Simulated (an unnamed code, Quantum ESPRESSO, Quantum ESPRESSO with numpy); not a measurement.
# BeCdO2 (invented, CuAu-ordered zincblende type): band edges in two programs, part 3 of 6

Wanted: the same band-edge quantities of BeCdO2 (invented, CuAu-ordered zincblende type) from two programs at one cell.

Quantum ESPRESSO 7.5 and the unnamed code; DFT PBE, scalar-relativistic, plane waves, GBRV ultrasoft pseudopotentials (the session's first sound run).

So far, gap on the ground-state mesh (eV): step 2 (ground state, Quantum ESPRESSO) 0.896.

### Step 4. Effective masses, Quantum ESPRESSO

The curvature is taken from levels at small steps around each extremum, in 13 directions and at two step lengths.

Input file bands.in:

```
 &control
  verbosity = 'high'
    calculation='bands',
    prefix='x',
    outdir='./tmp',
    pseudo_dir='./pseudo',
 /
 &system
  nbnd = 24
    ibrav=0,
    nat=4,
    ntyp=3,
    ecutwfc=45.0,
    ecutrho=270.0,
    occupations='fixed',
 /
 &electrons
  diago_full_acc = .true.
  diago_thr_init = 1.0d-9
    conv_thr=1.0d-12,
    mixing_beta=0.7,
    electron_maxstep=100,
 /
ATOMIC_SPECIES
 Be      9.0122  Be.upf
 Cd    112.4140  Cd.upf
 O      15.9990  O.upf
CELL_PARAMETERS angstrom
     3.014934969    0.000000000    0.000000000
     0.000000000    3.014934969    0.000000000
     0.000000000    0.000000000    4.869757661
ATOMIC_POSITIONS crystal
 Be     0.000000000   0.000000000   0.000000000
 Cd     0.500000000   0.500000000   0.500000000
 O      0.000000000   0.500000000   0.171344357
 O      0.500000000   0.000000000   0.828655643
K_POINTS crystal
 159
   0.000000000  0.000000000  0.000000000 1
   0.003838734  0.000000000  0.000000000 1
   0.000000000  0.003838734  0.000000000 1
   0.000000000  0.000000000  0.006200368 1
   0.002714395  0.002714395  0.000000000 1
   0.002714395 -0.002714395  0.000000000 1
   0.002714395  0.000000000  0.004384322 1
   0.002714395  0.000000000 -0.004384322 1
      [... 151 more points cut here ...]
```

Started as:

```bash
$ OMP_NUM_THREADS=1 mpirun -n 4 pw.x -nk 4 -in bands.in > bands.out
```

What it wrote:

```text
[banner, memory and clock lines left out]
Program PWSCF v.7.5

     Atomic positions and unit cell read from directory:
     ./tmp/x.save/

     Message from routine setup:
     using ibrav=0 with symmetry is DISCOURAGED, use correct ibrav instead

     G-vector sticks info

     bravais-lattice index     =            0
     lattice parameter (alat)  =       5.6974  a.u.
     unit-cell volume          =     298.7169 (a.u.)^3
     number of atoms/cell      =            4
     number of atomic types    =            3
     number of electrons       =        28.00
     number of Kohn-Sham states=           24
     kinetic-energy cutoff     =      45.0000  Ry
     charge density cutoff     =     270.0000  Ry
     Exchange-correlation= SLA  PW   PBE  PBE
                           (   1   4   3   4   0   0   0)

     celldm(1)=   5.697401  celldm(2)=   0.000000  celldm(3)=   0.000000
     celldm(4)=   0.000000  celldm(5)=   0.000000  celldm(6)=   0.000000

     crystal axes: (cart. coord. in units of alat)
               a(1) = (   1.000000   0.000000   0.000000 )
               a(2) = (   0.000000   1.000000   0.000000 )
               a(3) = (   0.000000   0.000000   1.615212 )

     reciprocal axes: (cart. coord. in units 2 pi/alat)
               b(1) = (  1.000000  0.000000  0.000000 )
               b(2) = (  0.000000  1.000000  0.000000 )
               b(3) = (  0.000000  0.000000  0.619114 )

     PseudoPot. # 1 for Be read from file:
     ./pseudo/Be.upf
     Pseudo is Ultrasoft, Zval =  4.0
     Using radial grid of  769 points,  6 beta functions with:
                l(1) =   0
                l(2) =   0
                l(3) =   0
                l(4) =   1
                l(5) =   1
                l(6) =   2
     Q(r) pseudized with 10 coefficients,  rinner =    1.000   1.000   1.000
                                                       1.000   1.000

     PseudoPot. # 2 for Cd read from file:
     ./pseudo/Cd.upf
     Pseudo is Ultrasoft + core correction, Zval = 12.0
     Using radial grid of  889 points,  6 beta functions with:
                l(1) =   0
                l(2) =   0
                l(3) =   1
                l(4) =   1
                l(5) =   2
                l(6) =   2
     Q(r) pseudized with  6 coefficients,  rinner =    1.000   1.000   1.000
                                                       1.000   1.000

     PseudoPot. # 3 for O  read from file:
     ./pseudo/O.upf
     Pseudo is Ultrasoft + core correction, Zval =  6.0
     Using radial grid of  737 points,  5 beta functions with:
                l(1) =   0
                l(2) =   0
                l(3) =   1
                l(4) =   1
                l(5) =   2
     Q(r) pseudized with  8 coefficients,  rinner =    0.900   0.900   0.900
                                                       0.900   0.900

     atomic species   valence    mass     pseudopotential
     Be                4.00     9.01220     Be( 1.00)
     Cd               12.00   112.41400     Cd( 1.00)
     O                 6.00    15.99900     O ( 1.00)

      8 Sym. Ops. (no inversion) found

   Cartesian axes

     site n.     atom                  positions (alat units)
         1        Be     tau(   1) = (   0.0000000   0.0000000   0.0000000  )
         2        Cd     tau(   2) = (   0.5000000   0.5000000   0.8076058  )
         3        O      tau(   3) = (   0.0000000   0.5000000   0.2767574  )
         4        O      tau(   4) = (   0.5000000   0.0000000   1.3384541  )

   Crystallographic axes

     site n.     atom                  positions (cryst. coord.)
         1        Be     tau(   1) = (  0.0000000  0.0000000  0.0000000  )
         2        Cd     tau(   2) = (  0.5000000  0.5000000  0.5000000  )
         3        O      tau(   3) = (  0.0000000  0.5000000  0.1713444  )
         4        O      tau(   4) = (  0.5000000  0.0000000  0.8286556  )

     number of k points=   159
                       cart. coord. in units 2pi/alat
        k(    1) = (   0.0000000   0.0000000   0.0000000), wk =   0.0125786
        k(    2) = (   0.0038387   0.0000000   0.0000000), wk =   0.0125786
        k(    3) = (   0.0000000   0.0038387   0.0000000), wk =   0.0125786
        k(    4) = (   0.0000000   0.0000000   0.0038387), wk =   0.0125786
        k(    5) = (   0.0027144   0.0027144   0.0000000), wk =   0.0125786
        k(    6) = (   0.0027144  -0.0027144   0.0000000), wk =   0.0125786
        [...]

                       cryst. coord.
        k(    1) = (   0.0000000   0.0000000   0.0000000), wk =   0.0125786
        k(    2) = (   0.0038387   0.0000000   0.0000000), wk =   0.0125786
        k(    3) = (   0.0000000   0.0038387   0.0000000), wk =   0.0125786
        k(    4) = (   0.0000000   0.0000000   0.0062004), wk =   0.0125786
        k(    5) = (   0.0027144   0.0027144   0.0000000), wk =   0.0125786
        k(    6) = (   0.0027144  -0.0027144   0.0000000), wk =   0.0125786
        [...]

     Dense  grid:    22337 G-vectors     FFT dimensions: (  30,  30,  50)

     Smooth grid:    12143 G-vectors     FFT dimensions: (  25,  25,  40)

     Check: negative core charge=   -0.000002

     The potential is recalculated from file :
     ./tmp/x.save/charge-density

     negative rho (up, down):  2.226E-02 0.000E+00
     Starting wfcs are   22 randomized atomic wfcs +    2 random wfcs

     Band Structure Calculation
     Davidson diagonalization with overlap

     Computing kpt #:     1  of    40 on this pool

     Computing kpt #:     2  of    40 on this pool

     Computing kpt #:     3  of    40 on this pool

     Computing kpt #:     4  of    40 on this pool

     Computing kpt #:     5  of    40 on this pool

     Computing kpt #:     6  of    40 on this pool

     Computing kpt #:     7  of    40 on this pool

     Computing kpt #:     8  of    40 on this pool

     Computing kpt #:     9  of    40 on this pool

     Computing kpt #:    10  of    40 on this pool

     Computing kpt #:    11  of    40 on this pool

     Computing kpt #:    12  of    40 on this pool

     Computing kpt #:    13  of    40 on this pool

     Computing kpt #:    14  of    40 on this pool

     Computing kpt #:    15  of    40 on this pool

     Computing kpt #:    16  of    40 on this pool

[...]
Computing kpt #:    33  of    40 on this pool

     Computing kpt #:    34  of    40 on this pool

     Computing kpt #:    35  of    40 on this pool

     Computing kpt #:    36  of    40 on this pool

     Computing kpt #:    37  of    40 on this pool

     Computing kpt #:    38  of    40 on this pool

     Computing kpt #:    39  of    40 on this pool

     Computing kpt #:    40  of    40 on this pool

     ethr =  1.00E-09,  avg # of iterations = 37.0

     End of band structure calculation

          k = 0.0000 0.0000 0.0000 (  1515 PWs)   bands (ev):

   -90.0510 -10.1648  -8.8170  -0.1030   0.2920   0.8496   0.8496   1.2100
     2.9968   4.8440   4.8440   6.0947   7.7038   7.7038   8.5999  14.0906
    18.6485  20.8884  21.0277  21.2172  21.2172  23.1493  23.1493  25.9635

          k = 0.0038 0.0000 0.0000 (  1511 PWs)   bands (ev):

   -90.0510 -10.1647  -8.8170  -0.1029   0.2920   0.8495   0.8496   1.2100
     2.9969   4.8434   4.8441   6.0951   7.7026   7.7038   8.6012  14.0908
    18.6487  20.8875  21.0203  21.2175  21.2245  23.1491  23.1493  25.9641

          k = 0.0000 0.0038 0.0000 (  1511 PWs)   bands (ev):

   -90.0510 -10.1647  -8.8170  -0.1029   0.2920   0.8495   0.8496   1.2100
     2.9969   4.8434   4.8441   6.0951   7.7026   7.7038   8.6012  14.0908
    18.6487  20.8875  21.0203  21.2175  21.2245  23.1491  23.1493  25.9641

          k = 0.0000 0.0000 0.0038 (  1515 PWs)   bands (ev):

   -90.0510 -10.1647  -8.8171  -0.1031   0.2920   0.8496   0.8496   1.2100
     2.9970   4.8442   4.8442   6.0942   7.7037   7.7037   8.6008  14.0905
    18.6472  20.8865  21.0304  21.2172  21.2172  23.1495  23.1495  25.9624

     [... levels at further points cut ...]
          k = 0.2640 0.2197-0.3317 (  1527 PWs)   bands (ev):

   -90.0508  -9.5173  -8.9589   0.3608   0.5841   0.6239   0.7025   1.0528
     2.8493   4.0277   5.1372   5.6667   6.1195   7.5391  11.3045  15.5481
    17.2386  18.3470  18.7509  20.4296  21.9015  22.4280  25.5245  25.8232

     XML data file, pseudopotentials, collected wavefunctions
```

Numbers from this step:

| Property | Result |
| --- | --- |
| gap | 0.8961 eV |
| least direct gap at the extrema | 0.8961 eV |

Principal masses from central differences at 0.008 and 0.03 1/Å; none where several bands meet, where no mass tensor could be fitted or where the gap at the point is too small for a parabola; 0.04 and 0.08 1/Å away from Γ, extrapolated to zero step, since the plane-wave count jumps with k. Band extrema:

```
      band             point      k1      k2    k3  valleys in the zone  degeneracy  E - E_VBM (eV)  direct gap there (eV)  m1 (m_e)  m2 (m_e)  m3 (m_e)  DOS mass of one valley (m_e)  conductivity mass (m_e)  non-parabolicity (1/eV)
conduction                 Γ       0       0     0                    1           1          0.8961                 0.8961     0.192     0.192     0.286                         0.219                    0.216                        -
   valence                 Γ       0       0     0                    1           2               0                 0.8961         -         -         -                             -                        -                        -
   valence  (0.24,0.24,-0.5)  0.2418  0.2419  -0.5                    4           1         -0.1595                  3.765      1.15      4.63      4.63                          2.91                      2.3                        -
```

Cartesian directions of the cell. Directional masses, by row:

```
      band             point  branch from the edge  offset from the edge (eV)  m along 100 (m_e)  m along 010 (m_e)  m along 001 (m_e)  m along 110 (m_e)  m along 101 (m_e)  m along 011 (m_e)  m along 111 (m_e)
conduction                 Γ                     1                          0              0.192              0.192              0.286              0.192               0.23               0.23              0.216
   valence                 Γ                     1                          0               7.98               7.98                1.7               3.13                2.8                2.8               2.44
   valence                 Γ                     2                          0              0.193              0.193                1.7              0.201              0.347              0.347              0.284
   valence  (0.24,0.24,-0.5)                     1                          0               1.85               1.85               4.66               1.15               2.63               2.63               1.53
```

The refined gap is 0.896 eV, within a few meV of the value on the ground-state mesh.

### Step 5. Transport from the interpolated bands, Quantum ESPRESSO

The bands are interpolated by star functions and summed on a fine mesh. With rigid bands and one relaxation time τ, the Seebeck coefficient is free of τ and the conductivities scale with it.

This step: DFT PBE, scalar-relativistic, plane waves, GBRV ultrasoft pseudopotentials (Quantum ESPRESSO with numpy post-processing).

This step gave:

| Property | Result |
| --- | --- |
| hole density-of-states mass at 300 K | 4.02 m_e, all valleys |
| electron density-of-states mass at 300 K | 0.23 m_e, all valleys; rough where light |
| gap used | 0.8961 eV |

Mean of the diagonal. Seebeck coefficient against n-type doping:

```
n-type doping (cm^-3)  300 K (μV/K)  600 K (μV/K)  900 K (μV/K)
               1.0e17          -500          -592          -419
               1.0e18          -304          -399          -419
               3.0e18          -216          -307          -359
               1.0e19             -          -211          -265
               3.0e19         -74.1          -135          -182
               1.0e20         -37.3         -73.9          -107
               3.0e20         -21.2           -42         -62.9
               1.0e21         -12.4         -23.7             -
```

Mean of the diagonal. Table of Seebeck coefficient by p-type doping:

```
p-type doping (cm^-3)  300 K (μV/K)  600 K (μV/K)  900 K (μV/K)
               1.0e17           869           626          -402
               1.0e18           671           803          -196
               3.0e18           576           713           334
               1.0e19           473           610           619
               3.0e19           379           516           578
               1.0e20           279           413           481
               3.0e20           195           323           388
               1.0e21           124           234           289
```

The hot, lightly doped rows show conduction by both carriers. Its onset is set by the gap, which a semilocal level does not get right.

Settings: bands on 18×18×10 points, 2063 star functions (5 a point), sums on 99×99×60; no shift of the gap.

### Step 6. Deformation potentials, Quantum ESPRESSO

Levels of different cells share no zero. Differences between bands need none; single edges are taken against the potential at the nuclei and a deep semicore band.

Numbers from this step:

```
modulus for uniform scaling (Voigt)     : 141.1 GPa
conduction volume potential             : 2.517 eV, from the deepest semicore band
valence volume potential                : 4.317 eV, from the deepest semicore band
longitudinal constants                  : 224, 224, 246.3 GPa, along x, y and z of the run's Cartesian frame, ions relaxed
effective acoustic potentials           : 2.92, 4.48 eV, electrons and holes, as the scattering model takes them: the volume part, with a shear part where a uniaxial potential or b and d were obtained; below cubic symmetry the r.m.s. over the strain directions that were run, each counted once
bulk modulus                            : 136 GPa
volume deformation potential of the gap : -1.8 eV, dE_gap/dlnV
pressure coefficient of the gap         : 10.7 meV/GPa
```

Central differences at +-0.01; hydro per unit volume strain; mean over a degenerate set; potential at the nuclei: smooth potential under a Gaussian of 0.2 Å, mean over atoms; neither reference gives absolute potentials. Deformation, by row:

```
strain        band  point  kx (Å⁻¹)  ky (Å⁻¹)  kz (Å⁻¹)  dE/d(strain), from the electrostatic potential at the nuclei (eV)  the same from the deepest semicore band (eV)  lowest branch less the mean (eV)  highest branch less the mean (eV)
 hydro  conduction      Γ         0         0         0                                                             -1.344                                         2.517                                 -                                  -
 hydro     valence      Γ         0         0         0                                                              0.456                                         4.317                                 0                                  0
    xx  conduction      Γ         0         0         0                                                             -0.873                                         4.085                                 -                                  -
    xx     valence      Γ         0         0         0                                                              0.313                                         5.271                            -2.562                              2.562
    zz  conduction      Γ         0         0         0                                                             -2.291                                        -0.628                                 -                                  -
    zz     valence      Γ         0         0         0                                                               0.74                                         2.403                                 0                                  0
```

One per cent more volume, by uniform scaling, moves the gap of 0.90 eV by -18 meV.

[end of part 3 of 6]

[Launcher and loader lines and one remark on files are left out of these logs.]

[Logs are printed without paths, hosts, clocks, repeated set-up lines and the standing remarks that a program may print on its own settings, such as how far it seeks lower states.]

[Hosts, paths, dates, database ids (printed as entryN), source tags and the programs' standing remarks are cut or masked in the printed files.]
